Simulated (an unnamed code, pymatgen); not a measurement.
**Powder patterns of Ag2BiRuO4 with pymatgen**

Wanted: positions, intensities and indices of the lines of Ag2BiRuO4. A made-up structure: cell and coordinates come from a PBE relaxation of a made-up starting structure.

Library: pymatgen 2026.9.24; kinematic powder X-ray diffraction, neutral independent atoms without anomalous dispersion, Lorentz-polarisation factor of an unpolarised beam without monochromator. For the neutron runs: kinematic powder neutron diffraction, constant wavelength, bound coherent scattering lengths of natural elements, Lorentz factor 1/(sin² θ cos θ), nuclear scattering alone.

## Run 1: Co Kα (mean) X-rays, λ = 1.79026 Å

run.py:

```python
from pymatgen.analysis.diffraction.xrd import XRDCalculator
from pymatgen.core import Lattice, Structure

s = Structure.from_spacegroup(
    "I-4m2", Lattice.tetragonal(4.56733, 10.78076),
    ["Bi", "Ag", "Ag", "Ru", "O", "O"],
    [[0, 0.5, 0.25],
     [0.5, 0, 0.25],
     [0.5, 0.5, 0],
     [0, 0, 0],
     [0.5, 0.5, 0.31432],
     [0, 0.5, 0.4736]], tol=1e-3)
print(s.composition.formula, "|", len(s), "sites | density %.3f g/cm^3" % s.density)
calc = XRDCalculator(wavelength="CoKa")
pat = calc.get_pattern(s, two_theta_range=(5, 75))
print("2theta      d       I   hkl x multiplicity")
for tt, d, i, hkls in zip(pat.x, pat.d_hkls, pat.y, pat.hkls):
    if i >= 0.5:
        print("%7.3f %7.4f %7.2f  " % (tt, d, i) + " ".join("(" + " ".join(map(str, h["hkl"])) + ")x%d" % h["multiplicity"] for h in hkls))
```

```console
$ python run.py
```

```text
Ag4 Bi2 Ru2 O8 | 16 sites | density 8.710 g/cm^3
2theta      d       I   hkl x multiplicity
 19.118  5.3904    4.40  (0 0 2)x2
 24.579  4.2055   11.87  (1 0 1)x8
 32.182  3.2296    3.36  (1 1 0)x4
 36.957  2.8242    3.49  (1 0 3)x8
 37.702  2.7704  100.00  (1 1 2)x8
 38.795  2.6952   31.63  (0 0 4)x2
 46.154  2.2837   44.64  (2 0 0)x4
 50.389  2.1027    1.86  (2 0 2)x8
 51.263  2.0693    3.20  (1 1 4)x8
 52.979  2.0069    3.55  (2 1 1)x16
 54.656  1.9498    2.27  (1 0 5)x8
 60.541  1.7758    1.97  (2 1 3)x16
 61.829  1.7423   32.59  (2 0 4)x8
 67.329  1.6148   14.28  (2 2 0)x4
 69.513  1.5701   21.91  (1 1 6)x8
 70.714  1.5469    0.77  (2 2 2)x8
 72.853  1.5075    0.78  (3 0 1)x8
 74.265  1.4828    1.96  (2 1 5)x16
```

Run time: 1.8 s on 4 threads of Arm Neoverse V1, with other jobs on the host, peak memory 0.17 GiB.

18 lines are printed; the strongest is 112 at 37.70° (d = 2.770 Å).

## Run 2: neutrons of λ = 1.622 Å

File POSCAR:

```
sample
1.0
    4.5673348000     0.0000000000     0.0000000000
    0.0000000000     4.5673348000     0.0000000000
    0.0000000000     0.0000000000    10.7807638000
Bi Ag Ru O
2 4 2 8
Direct
0.00000000 0.50000000 0.25000000
0.50000000 0.00000000 0.75000000
0.50000000 0.00000000 0.25000000
0.50000000 0.50000000 0.00000000
0.00000000 0.50000000 0.75000000
0.00000000 0.00000000 0.50000000
0.00000000 0.00000000 0.00000000
0.50000000 0.50000000 0.50000000
0.50000000 0.50000000 0.31432000
0.00000000 0.50000000 0.47360000
0.00000000 0.00000000 0.18568000
0.00000000 0.50000000 0.02640000
0.00000000 0.00000000 0.81432000
0.50000000 0.00000000 0.97360000
0.50000000 0.50000000 0.68568000
0.50000000 0.00000000 0.52640000
```

run.py:

```python
from pymatgen.analysis.diffraction.neutron import NDCalculator
from pymatgen.core import Structure

s = Structure.from_file("POSCAR")
print(s.composition.formula, "|", len(s), "sites | density %.3f g/cm^3" % s.density)
calc = NDCalculator(wavelength=1.622)
pat = calc.get_pattern(s, two_theta_range=(0, 65))
print("2theta      d       I   hkl x multiplicity")
for tt, d, i, hkls in zip(pat.x, pat.d_hkls, pat.y, pat.hkls):
    if i >= 1:
        print("%7.3f %7.4f %7.2f  " % (tt, d, i) + " ".join("(" + " ".join(map(str, h["hkl"])) + ")x%d" % h["multiplicity"] for h in hkls))
```

```console
$ python run.py
```

```text
Ag4 Bi2 Ru2 O8 | 16 sites | density 8.710 g/cm^3
2theta      d       I   hkl x multiplicity
 22.238  4.2055   13.28  (1 0 1)x8
 33.376  2.8242   12.10  (1 0 3)x8
 34.044  2.7704    7.95  (1 1 2)x8
 35.024  2.6952   34.57  (0 0 4)x2
 41.603  2.2837  100.00  (2 0 0)x4
 46.148  2.0693    8.13  (1 1 4)x8
 47.671  2.0069    6.49  (2 1 1)x16
 49.157  1.9498   15.11  (1 0 5)x8
 53.662  1.7968    2.33  (0 0 6)x2
 54.349  1.7758   10.30  (2 1 3)x16
 55.481  1.7423   62.26  (2 0 4)x8
 60.295  1.6148   54.05  (2 2 0)x4
 62.197  1.5701   35.87  (1 1 6)x8
```

Time and hardware: 2 s on 4 threads of Arm Neoverse V1, on a shared host, peak memory 0.17 GiB.

13 lines are printed; the strongest is 200 at 41.60° (d = 2.284 Å).

## Run 3

Contents of sample.cif:

```cif
data_sample
_cell_length_a 4.56733
_cell_length_b 4.56733
_cell_length_c 10.78076
_cell_angle_alpha 90.0000
_cell_angle_beta 90.0000
_cell_angle_gamma 90.0000
_space_group_name_H-M_alt 'I-4m2'
_space_group_IT_number 119
loop_
_space_group_symop_operation_xyz
  'x,y,z'
  'y,-x,-z'
  '-x,-y,z'
  '-y,x,-z'
  '-x,y,z'
  '-y,-x,-z'
  'x,-y,z'
  'y,x,-z'
  'x+1/2,y+1/2,z+1/2'
  'y+1/2,-x+1/2,-z+1/2'
  '-x+1/2,-y+1/2,z+1/2'
  '-y+1/2,x+1/2,-z+1/2'
  '-x+1/2,y+1/2,z+1/2'
  '-y+1/2,-x+1/2,-z+1/2'
  'x+1/2,-y+1/2,z+1/2'
  'y+1/2,x+1/2,-z+1/2'
loop_
_atom_site_label
_atom_site_type_symbol
_atom_site_fract_x
_atom_site_fract_y
_atom_site_fract_z
_atom_site_occupancy
  Bi1 Bi 0.000000 0.500000 0.250000 1
  Ag1 Ag 0.500000 0.000000 0.250000 1
  Ag2 Ag 0.500000 0.500000 0.000000 1
  Ru1 Ru 0.000000 0.000000 0.000000 1
  O1 O 0.500000 0.500000 0.31432 1
  O2 O 0.000000 0.500000 0.47360 1
```

File run.py:

```python
from pymatgen.analysis.diffraction.xrd import XRDCalculator
from pymatgen.core import Structure

s = Structure.from_file("sample.cif")
print(s.composition.formula, "|", len(s), "sites | density %.3f g/cm^3" % s.density)
calc = XRDCalculator(wavelength="CuKa", symprec=1.5, debye_waller_factors={"Bi": 0.28, "Ag": 0.38, "Ru": 0.47, "O": 0.53})
pat = calc.get_pattern(s, two_theta_range=(10, 55))
print("two_theta,d_spacing,intensity,reflections")
for tt, d, i, hkls in zip(pat.x, pat.d_hkls, pat.y, pat.hkls):
    if i < 0.5:
        continue
    print(f"{tt:.3f},{d:.4f},{i:.2f}," + " ".join("(" + " ".join(map(str, h["hkl"])) + ")x%d" % h["multiplicity"] for h in hkls))
```

```console
$ python run.py
```

```text
Ag4 Bi2 Ru2 O8 | 16 sites | density 8.710 g/cm^3
two_theta,d_spacing,intensity,reflections
16.445,5.3904,4.37,(0 0 2)x2
21.126,4.2055,11.82,(1 0 1)x8
27.620,3.2296,3.39,(1 1 0)x4
31.682,2.8242,3.53,(1 0 3)x8
32.314,2.7704,100.00,(1 1 2)x8
33.242,2.6952,31.59,(0 0 4)x2
39.459,2.2837,44.67,(2 0 0)x4
43.015,2.1027,1.93,(2 0 2)x8
43.746,2.0693,3.28,(1 1 4)x8
45.181,2.0069,3.64,(2 1 1)x16
46.580,1.9498,2.31,(1 0 5)x8
51.460,1.7758,2.03,(2 1 3)x16
52.523,1.7423,32.38,(2 0 4)x8
```

Run time: 1.7 s on 4 threads of Arm Neoverse V1 (shared host), peak memory 0.17 GiB.

The tolerance is unsoundly loose, but the program finds the same group here.

## Run 4: Cu Kα1 X-rays, λ = 1.54056 Å

File run.py:

```python
from pymatgen.analysis.diffraction.xrd import XRDCalculator
from pymatgen.core import Lattice, Structure

s = Structure.from_spacegroup(
    "I-4m2", Lattice.tetragonal(4.56733, 10.78076),
    ["Bi", "Ag", "Ag", "Ru", "O", "O"],
    [[0, 0.5, 0.25],
     [0.5, 0, 0.25],
     [0.5, 0.5, 0],
     [0, 0, 0],
     [0.5, 0.5, 0.31432],
     [0, 0.5, 0.4736]], tol=1e-3)
print(s.composition.formula, "|", len(s), "sites | density %.3f g/cm^3" % s.density)
calc = XRDCalculator(wavelength="CuKa1")
pat = calc.get_pattern(s, two_theta_range=(5, 65))
print("2theta      d       I   hkl x multiplicity")
for tt, d, i, hkls in zip(pat.x, pat.d_hkls, pat.y, pat.hkls):
    if i >= 1:
        print("%7.3f %7.4f %7.2f  " % (tt, d, i) + " ".join("(" + " ".join(map(str, h["hkl"])) + ")x%d" % h["multiplicity"] for h in hkls))
```

```console
$ python run.py
```

```text
Ag4 Bi2 Ru2 O8 | 16 sites | density 8.710 g/cm^3
2theta      d       I   hkl x multiplicity
 16.431  5.3904    4.28  (0 0 2)x2
 21.108  4.2055   11.63  (1 0 1)x8
 27.597  3.2296    3.33  (1 1 0)x4
 31.655  2.8242    3.48  (1 0 3)x8
 32.286  2.7704  100.00  (1 1 2)x8
 33.213  2.6952   31.69  (0 0 4)x2
 39.425  2.2837   45.30  (2 0 0)x4
 42.978  2.1027    1.90  (2 0 2)x8
 43.708  2.0693    3.28  (1 1 4)x8
 45.141  2.0069    3.64  (2 1 1)x16
 46.539  1.9498    2.34  (1 0 5)x8
 51.415  1.7758    2.03  (2 1 3)x16
 52.476  1.7423   33.64  (2 0 4)x8
 56.981  1.6148   14.70  (2 2 0)x4
 58.757  1.5701   22.48  (1 1 6)x8
 62.592  1.4828    1.98  (2 1 5)x16
```

Run time: 1.8 s on 4 threads of Arm Neoverse V1 (shared host), peak memory 0.19 GiB.

16 lines are printed; the strongest is 112 at 32.29° (d = 2.770 Å).

**Reading.** The cell of run 1 is tetragonal, I-4m2. All indices obey h+k+l=2n, so the lattice is body-centred (I). The space group sets no further condition on zones or rows. Absences alone leave I4, I-4, I4/m, I422, I4mm, I-4m2, I-42m and I4/mmm; intensities must choose among them.

[Logs are printed without paths, hosts, clocks, repeated set-up lines and the standing remarks that a program may print on its own settings, such as how far it seeks lower states.]

[A formula made up here can match a known compound.]
